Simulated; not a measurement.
# Simulated STM of Cu(111)-(2x1)-In surface alloy

What would an STM show on Cu(111)-(2x1)-In surface alloy at several biases?

Calculated with an electronic-structure code; plane-wave DFT, r2SCAN, built-in PAW, in the first sound run; inputs show where later runs differ.

This is a report of a sequence of runs, with most program output left out.

## (1) Starting point

The cell holds 8 atoms: 7 Cu and 1 In. Cell: a = 5.105 Å, b = 2.553 Å, c = 23.713 Å, α = 90.0°, β = 90.0°, γ = 60.0°. Vacuum lies along c.

## (2) Relaxation

The structure is relaxed first, because levels and dipoles at a surface follow the positions of the outer atoms.

Contents of input.yaml:

```yaml
crystal:
  lattice:
    - [5.1053109602, 0.0, 0.0]
    - [1.27632774, 2.2106644929, 0.0]
    - [0.0, 0.0, 23.7127034153]
  atoms:
    - { symbol: Cu, position: [0.0, 0.0, 0.3584576525] }
    - { symbol: Cu, position: [0.5, 0.0, 0.3584576525] }
    - { symbol: Cu, position: [0.16666667, 0.33333333, 0.4463529226] }
    - { symbol: Cu, position: [0.66666667, 0.33333333, 0.4463529226] }
    - { symbol: Cu, position: [0.33333333, 0.66666667, 0.5342481927] }
    - { symbol: Cu, position: [0.83333333, 0.66666667, 0.5342481927] }
    - { symbol: Cu, position: [0.0, 0.0, 0.6221434628] }
    - { symbol: In, position: [0.5, 0.0, 0.6415423475] }
kpoints:
  mp_grid: { grid: [6, 12, 1] }
hamiltonian:
  xc: r2scan
scf:
  occupations: { method: fermi_dirac, width: 0.1 }
  convergence: { dr2_threshold: 1.0e-08 }
efield:
  axis: 3
  dipole_correction: true
  ramp_position: 0.97
  ramp_width: 0.06
relax:
  f_tol: 0.015
  max_steps: 90
  constraints: [{ sites: [0, 1, 2, 3] }]
output:
  write_potential: true
  write_density: true
  volumetric_format: npy
```

On the command line:

```
> dft run input.yaml --threads 4 --pin off --max-ram 6144MiB --backend cpu --events-out ev --progress --plain --runs-dir out
```

Elapsed: 4 min, on 4 threads of Arm Neoverse V1, shared host; peak memory 1.8 GiB.

Relaxation path:

```
step  energy less that of the first step (eV)  largest force component (eV/Å)
   1                                   0.0000                          0.3418
   2                                  -0.0334                          0.2842
   3                                  -0.0584                          0.0673
   4                                  -0.0593                          0.0180
   5                                  -0.0595                          0.0049
```

Forces are held to the 2 operations that the run works with; a distortion that breaks them can't arise in this run.

The atoms that moved most (Å):

```
atom      dx      dy      dz  length
 In8  -0.016   0.009   0.168   0.169
 Cu7  -0.018   0.010  -0.137   0.139
 Cu6  -0.006   0.004  -0.063   0.063
 Cu5   0.014  -0.008  -0.028   0.033
```

This step gave:

```yaml
energy_at_zero_smearing: -52028.5139 eV
work_function_upper_face: 3.999 eV
work_function_lower_face: 4.910 eV
dipole_along_the_normal: 0.05681 e·Å
step_between_the_vacuum_levels: -0.9109 eV
```

The relaxation took 5 steps and lowered the energy by 0.060 eV; the largest force on the free atoms ends at 0.0049 eV/Å.

The work function of the upper face is 4.00 eV.

## (3) Images and spectra

This step: plane-wave DFT, r2SCAN, built-in PAW; Tersoff-Hamann images.

In the Tersoff-Hamann model the current follows the density of the states between the Fermi level and the bias, at the tip's place. That density is a faint tail, so the mesh is dense, empty bands are added and converged tightly, and narrow windows give the spectrum.

Contents of input.yaml:

```yaml
crystal:
  lattice:
    - [5.1053109602, 0.0, 0.0]
    - [1.27632774, 2.2106644929, 0.0]
    - [0.0, 0.0, 23.7127034153]
  atoms:
    - { symbol: Cu, position: [0.0, 0.0, 0.3584576525] }
    - { symbol: Cu, position: [0.5, 0.0, 0.3584576525] }
    - { symbol: Cu, position: [0.16666667, 0.33333333, 0.4463529226] }
    - { symbol: Cu, position: [0.66666667, 0.33333333, 0.4463529226] }
    - { symbol: Cu, position: [0.337078704, 0.662921296, 0.5330553593] }
    - { symbol: Cu, position: [0.8317288925, 0.6682711075, 0.5315939206] }
    - { symbol: Cu, position: [-0.0045993272, 0.0045993272, 0.6163613719] }
    - { symbol: In, position: [0.4957220704, 0.0042779296, 0.6486180799] }
kpoints:
  mp_grid: { grid: [12, 30, 1] }
hamiltonian:
  xc: r2scan
scf:
  occupations: { method: fermi_dirac, width: 0.05 }
  convergence: { dr2_threshold: 1.0e-09 }
  n_extra_bands: 18
efield:
  axis: 3
  dipole_correction: true
  ramp_position: 0.97
  ramp_width: 0.06
output:
  band_densities:
    - { e_range: [-0.3, 0] }
    - { e_range: [-1.0, 0] }
    - { e_range: [-2.0, 0] }
    - { e_range: [0, 0.3] }
    - { e_range: [0, 1.0] }
    - { e_range: [0, 2.0] }
    - { e_range: [-2.0, -1.8] }
    - { e_range: [-1.8, -1.6] }
    - { e_range: [-1.6, -1.4] }
    - { e_range: [-1.4, -1.2] }
    - { e_range: [-1.2, -1.0] }
    - { e_range: [-1.0, -0.8] }
    - { e_range: [-0.8, -0.6] }
    - { e_range: [-0.6, -0.4] }
    - { e_range: [-0.4, -0.2] }
    - { e_range: [-0.2, 0.0] }
    - { e_range: [0.0, 0.2] }
    - { e_range: [0.2, 0.4] }
    - { e_range: [0.4, 0.6] }
    - { e_range: [0.6, 0.8] }
    - { e_range: [0.8, 1.0] }
    - { e_range: [1.0, 1.2] }
    - { e_range: [1.2, 1.4] }
    - { e_range: [1.4, 1.6] }
    - { e_range: [1.6, 1.8] }
    - { e_range: [1.8, 2.0] }
  band_residual_tolerance: 0.0001
  dos: { projected: true, e_range: [-5, 4] }
  write_potential: true
  write_density: true
  volumetric_format: npy
```

Run time: 9.5 min. Hardware: 4 threads; peak memory 5.6 GiB.

Numbers from this step:

| Item | Value |
| --- | --- |
| energy at zero smearing | -52028.5602 eV |
| work function, upper face | 4.023 eV |
| work function, lower face | 4.850 eV |
| dipole along the normal | 0.05162 e·Å |
| decay constant at -0.3 V | 1.180 Å⁻¹ |
| decay constant at -1 V | 1.208 Å⁻¹ |
| decay constant at -2 V | 1.235 Å⁻¹ |
| decay constant at +0.3 V | 1.121 Å⁻¹ |
| decay constant at +1 V | 1.098 Å⁻¹ |
| decay constant at +2 V | 1.036 Å⁻¹ |
| step between the vacuum levels | -0.8276 eV |

Tip height over the top atom over a1 and a2. Constant current at the density 3.024e-06 e/Å^3, sample bias +0.3 V.

Values in Å, 12 rows by 16 columns, each cell a mean:
```
4.35 4.37 4.40 4.45 4.50 4.55 4.58 4.60 4.61 4.60 4.58 4.54 4.49 4.44 4.40 4.36
4.35 4.37 4.40 4.45 4.50 4.54 4.58 4.60 4.61 4.60 4.58 4.54 4.49 4.45 4.40 4.36
4.35 4.37 4.40 4.45 4.50 4.54 4.58 4.60 4.60 4.60 4.58 4.54 4.49 4.45 4.40 4.37
4.36 4.37 4.40 4.45 4.50 4.54 4.57 4.59 4.60 4.59 4.57 4.54 4.49 4.45 4.40 4.37
4.36 4.37 4.41 4.45 4.50 4.54 4.57 4.59 4.60 4.59 4.57 4.54 4.49 4.45 4.40 4.37
4.36 4.37 4.41 4.45 4.50 4.54 4.57 4.59 4.60 4.59 4.57 4.54 4.49 4.45 4.40 4.37
4.36 4.37 4.41 4.45 4.51 4.55 4.58 4.59 4.60 4.59 4.57 4.54 4.49 4.44 4.40 4.37
4.36 4.37 4.41 4.45 4.51 4.55 4.58 4.60 4.60 4.59 4.57 4.54 4.49 4.44 4.40 4.37
4.35 4.37 4.41 4.45 4.51 4.55 4.58 4.60 4.60 4.59 4.57 4.54 4.49 4.44 4.40 4.36
4.35 4.37 4.41 4.45 4.51 4.55 4.58 4.60 4.60 4.59 4.57 4.54 4.49 4.44 4.40 4.36
4.35 4.37 4.40 4.45 4.51 4.55 4.58 4.60 4.61 4.60 4.57 4.54 4.49 4.44 4.39 4.36
4.35 4.37 4.40 4.45 4.51 4.55 4.58 4.60 4.61 4.60 4.57 4.54 4.49 4.44 4.40 4.36
```
Columns: a1 from 0 to 0.95; rows upwards: a2 from 0 to 0.95.

Tip height over the top atom over a1 and a2. Constant current at the density 3.607e-04 e/Å^3, sample bias +1 V.

Ten even steps from '0' (2.58 Å) to '9' (3.22 Å):
```
00134678999998764310
00134678999998764310
00134678999998764310
00134678999998765310
00134678999998765310
00134678999998765310
00134678999998765320
00134678999998765320
00235678999998764320
00235678999998764310
00235678999998764310
00235678999998764310
00235678999998764310
00235678999998764310
00235678999998764310
00135678999998764310
00135678999998764310
00135678999998764310
00135678999998764310
00134678999998764310
```
Columns: a1 from 0 to 0.95; rows upwards: a2 from 0 to 0.95.

Tip height over the top atom over a1 and a2. Constant current at the density 1.355e-05 e/Å^3, sample bias +1 V.

Ten even steps from '0' (4.27 Å) to '9' (4.64 Å):
```
00134678999998764210
00134678999998764210
00134678999998764210
00134678999998764210
00134678999998764210
00134678999998764210
00134678999998764210
00134678999998764210
00134678999998764210
00134678999998754210
00134678999998754210
00134678999998754210
00134678999998754210
00134678999998754210
00134678999998754210
00134678999998754210
00134678999998754210
00134678999998754210
00134678999998754210
00134678999998754210
```
Columns: a1 from 0 to 0.95; rows upwards: a2 from 0 to 0.95.

Tip height over the top atom over a1 and a2. Constant current at the density 3.769e-05 e/Å^3, sample bias +2 V.

Ten even steps from '_' (4.26 Å) to '@' (4.65 Å):
```
____..--==**##%%@@@@@@@@@@%%##**==::..__
____..::==**##%%@@@@@@@@@@%%##**==::..__
____..::==**##%%@@@@@@@@@@%%##**==::..__
____..::==**##%%@@@@@@@@@@%%##**==::..__
____..--==**##%%@@@@@@@@@@%%##**==--..__
____..--==**##%%@@@@@@@@@@%%##**==--..__
____..--==**##%%@@@@@@@@@@%%##**==--..__
____..--==**##%%@@@@@@@@@@%%##**==--..__
____..--==**##%%@@@@@@@@@@%%##**==--..__
____..--==**##%%@@@@@@@@@@%%##++==::..__
____..--==**##%%@@@@@@@@@@%%##++==::..__
____..--==**##%%@@@@@@@@@@%%##++==::..__
____..--==**##%%@@@@@@@@@@%%##++==::..__
____..--==**##%%@@@@@@@@@@%%##++==::..__
____..--==**##%%@@@@@@@@@@%%##++==::..__
____..--==**##%%@@@@@@@@@@%%##++==::..__
____..--==**##%%@@@@@@@@@@%%##++==::..__
____..--==**##%%@@@@@@@@@@%%##++==::..__
____..--==**##%%@@@@@@@@@@%%##++==::..__
____..--==**##%%@@@@@@@@@@%%##++==::..__
```
Columns: a1 from 0 to 0.95; rows upwards: a2 from 0 to 0.95.

Density over a1 and a2. Constant height 4.5 Å over the top atom, sample bias +2 V.

Values in units of 1e-5 e/Å³, 12 rows by 16 columns, each cell a mean:
```
2.4 2.6 2.8 3.3 3.9 4.4 4.8 5.1 5.2 5.0 4.7 4.3 3.6 3.2 2.8 2.5
2.4 2.6 2.8 3.3 3.8 4.3 4.8 5.1 5.2 5.0 4.7 4.3 3.7 3.2 2.8 2.5
2.4 2.6 2.9 3.3 3.8 4.3 4.7 5.0 5.1 5.0 4.7 4.3 3.7 3.2 2.8 2.5
2.4 2.6 2.9 3.3 3.8 4.3 4.7 5.0 5.1 5.0 4.7 4.3 3.7 3.2 2.8 2.5
2.5 2.6 2.9 3.3 3.8 4.3 4.7 5.0 5.1 5.0 4.7 4.2 3.7 3.2 2.8 2.5
2.5 2.6 2.9 3.3 3.9 4.3 4.7 5.0 5.1 4.9 4.6 4.2 3.6 3.2 2.8 2.5
2.5 2.6 2.9 3.3 3.9 4.4 4.8 5.0 5.1 4.9 4.6 4.2 3.6 3.2 2.8 2.5
2.5 2.6 2.9 3.3 3.9 4.4 4.8 5.0 5.1 4.9 4.6 4.2 3.6 3.1 2.8 2.5
2.4 2.6 2.9 3.3 3.9 4.4 4.8 5.1 5.1 5.0 4.6 4.2 3.6 3.1 2.8 2.5
2.4 2.6 2.9 3.3 3.9 4.4 4.8 5.1 5.2 5.0 4.6 4.2 3.6 3.1 2.7 2.5
2.4 2.6 2.9 3.3 3.9 4.4 4.8 5.1 5.2 5.0 4.7 4.2 3.6 3.1 2.7 2.5
2.4 2.6 2.9 3.3 3.9 4.4 4.8 5.1 5.2 5.0 4.7 4.2 3.6 3.1 2.7 2.5
```
Columns: a1 from 0 to 0.95; rows upwards: a2 from 0 to 0.95.

Table of local density of states 4 A over the top atom by energy, zero at the Fermi level; values in e/(Å³ eV):

```
energy (eV)  mean over the cell  over In (atom 8)  over Cu (atom 7)
      -1.90              8.1e-6            1.0e-5            6.0e-6
      -1.70              8.6e-6            1.2e-5            6.0e-6
      -1.50              1.2e-5            1.6e-5            8.1e-6
      -1.30              1.3e-5            1.7e-5            9.4e-6
      -1.10              1.2e-5            1.7e-5            8.2e-6
      -0.90              1.9e-5            2.6e-5            1.2e-5
      -0.70              2.1e-5            3.1e-5            1.2e-5
      -0.50              2.8e-5            4.3e-5            1.3e-5
      -0.30              2.0e-5            2.8e-5            1.2e-5
      -0.10              3.1e-5            4.2e-5            2.0e-5
       0.10              2.6e-5            3.4e-5            1.8e-5
       0.30              3.2e-5            4.5e-5            2.0e-5
       0.50              5.3e-5            8.0e-5            2.7e-5
       0.70              4.6e-5            6.8e-5            2.5e-5
       0.90              4.8e-5            7.0e-5            2.7e-5
       1.10              3.1e-5            4.1e-5            2.2e-5
       1.30              5.8e-5            7.7e-5            4.1e-5
       1.50              7.4e-5            1.1e-4            3.9e-5
       1.70              6.7e-5            1.0e-4            3.6e-5
       1.90              9.8e-5            1.5e-4            5.6e-5
```

States from -0.3 to 0 eV. The planar mean of the window's density by height over the top atom:

```
height over the top atom (Å)  planar mean of the window's density (e/Å³)
                        1.50                                     0.00205
                        1.75                                     0.00130
                        2.00                                      7.9e-4
                        2.25                                      4.7e-4
                        2.50                                      2.7e-4
                        2.75                                      1.6e-4
                        3.00                                      8.8e-5
                        3.25                                      5.0e-5
                        3.50                                      2.8e-5
                        3.75                                      1.5e-5
                        4.00                                      8.5e-6
                        4.25                                      4.7e-6
                        4.50                                      2.6e-6
                        4.75                                      1.4e-6
                        5.00                                      7.9e-7
                        5.25                                      4.4e-7
                        5.50                                      2.4e-7
                        5.75                                      1.4e-7
                        6.00                                      7.6e-8
                        6.25                                      4.3e-8
                        6.50                                      2.4e-8
                        6.75                                      1.4e-8
```

Projected DOS per atom over height of the atomic layer and energy from the Fermi level. Layers: Cu2 Cu2 Cu2 Cu In from below.

Values in states/eV, 22 rows by 5 columns, each cell a mean:
```
0.04 0.06 0.11 0.24 0.41
0.05 0.07 0.11 0.19 0.53
0.08 0.09 0.11 0.11 0.53
0.09 0.10 0.10 0.10 0.49
0.13 0.14 0.12 0.10 0.50
0.15 0.15 0.14 0.10 0.41
0.16 0.17 0.13 0.10 0.35
0.20 0.20 0.15 0.11 0.40
0.24 0.20 0.20 0.12 0.50
0.25 0.22 0.21 0.14 0.45
0.30 0.25 0.24 0.18 0.48
0.33 0.27 0.30 0.24 0.58
0.42 0.34 0.39 0.28 0.46
2.76 2.15 1.37 0.50 0.41
4.97 4.02 3.37 1.18 0.36
3.90 2.72 4.14 2.81 0.41
4.80 3.02 3.16 4.04 0.42
2.84 3.38 3.42 4.44 0.47
1.99 2.35 2.54 4.71 0.50
1.38 1.93 2.09 3.37 0.32
1.08 2.38 2.06 1.59 0.24
0.56 1.40 1.19 0.75 0.29
```
Columns: height of the atomic layer (Å) from 8.5 to 15.4 (not evenly spaced); rows upwards: energy from the Fermi level (eV) from -4.97 to 3.92.

Band density in the ca plane at fractional y = 0.000, with atoms of Cu and In within 0.2 Å of it.

Ten steps, logarithmic in the rise over the least value, from '0' (0.00 Å⁻³) to '9' (0.17 Å⁻³), each cell a mean:
```
23468622223333333224786332100000000000000000
23345322223332223223444322110000000000000000
22333322233222223222333332210000000000000000
22333322233222333322333333211000000000000000
23334322233222333322222233321000000000000000
23456522222222233222222323321000000000000000
23479731222222222222213432321100000000000000
23468632222222222222213432321100000000000000
23344322222222222222222223321000000000000000
23333322333222233222233333221000000000000000
22333322332222333222333332211000000000000000
23334322322233333323333332110000000000000000
23357522233333333323565332110000000000000000
23479732233333333224897432100000000000000000
```
Columns run along c (16.0 Å, from fractional 0.30 to 0.97 of the cell), rows up along a (5.1 Å). Atoms in or near the plane, at fractional coordinates: Cu at (0.36, 0.00), Cu at (0.36, 0.50), Cu at (0.62, 0.00), In at (0.65, 0.50).

Band density in the ca plane at fractional y = 0.000, with atoms of Cu and In within 0.2 Å of it.

Ten steps, logarithmic in the rise over the least value, from '0' (0.00 Å⁻³) to '9' (0.57 Å⁻³), each cell a mean:
```
23468631222222222224786321100000000000000000
22334322222222222223443322100000000000000000
12232222233222233222333322110000000000000000
12222222233222233222233332211000000000000000
12333222222222233222222233221000000000000000
23357521222222222222212323321000000000000000
23479731122222222222213432321000000000000000
23468631222222222222213432321000000000000000
22334322222222222222222223321000000000000000
12332222233222232222233333211000000000000000
12222222223222233222333332210000000000000000
12333322222222223222333222110000000000000000
23357522222222222223565321100000000000000000
23479731222222222224897321100000000000000000
```
Columns run along c (16.0 Å, from fractional 0.30 to 0.97 of the cell), rows up along a (5.1 Å). Atoms in or near the plane, at fractional coordinates: Cu at (0.36, 0.00), Cu at (0.36, 0.50), Cu at (0.62, 0.00), In at (0.65, 0.50).

(Continued in part 2 of 2.)

[Logs are printed without paths, hosts, clocks, repeated set-up lines and the standing remarks that a program may print on its own settings, such as how far it seeks lower states.]

[Hosts, paths, dates, database ids (printed as entryN), source tags and the programs' standing remarks are cut or masked in the printed files.]
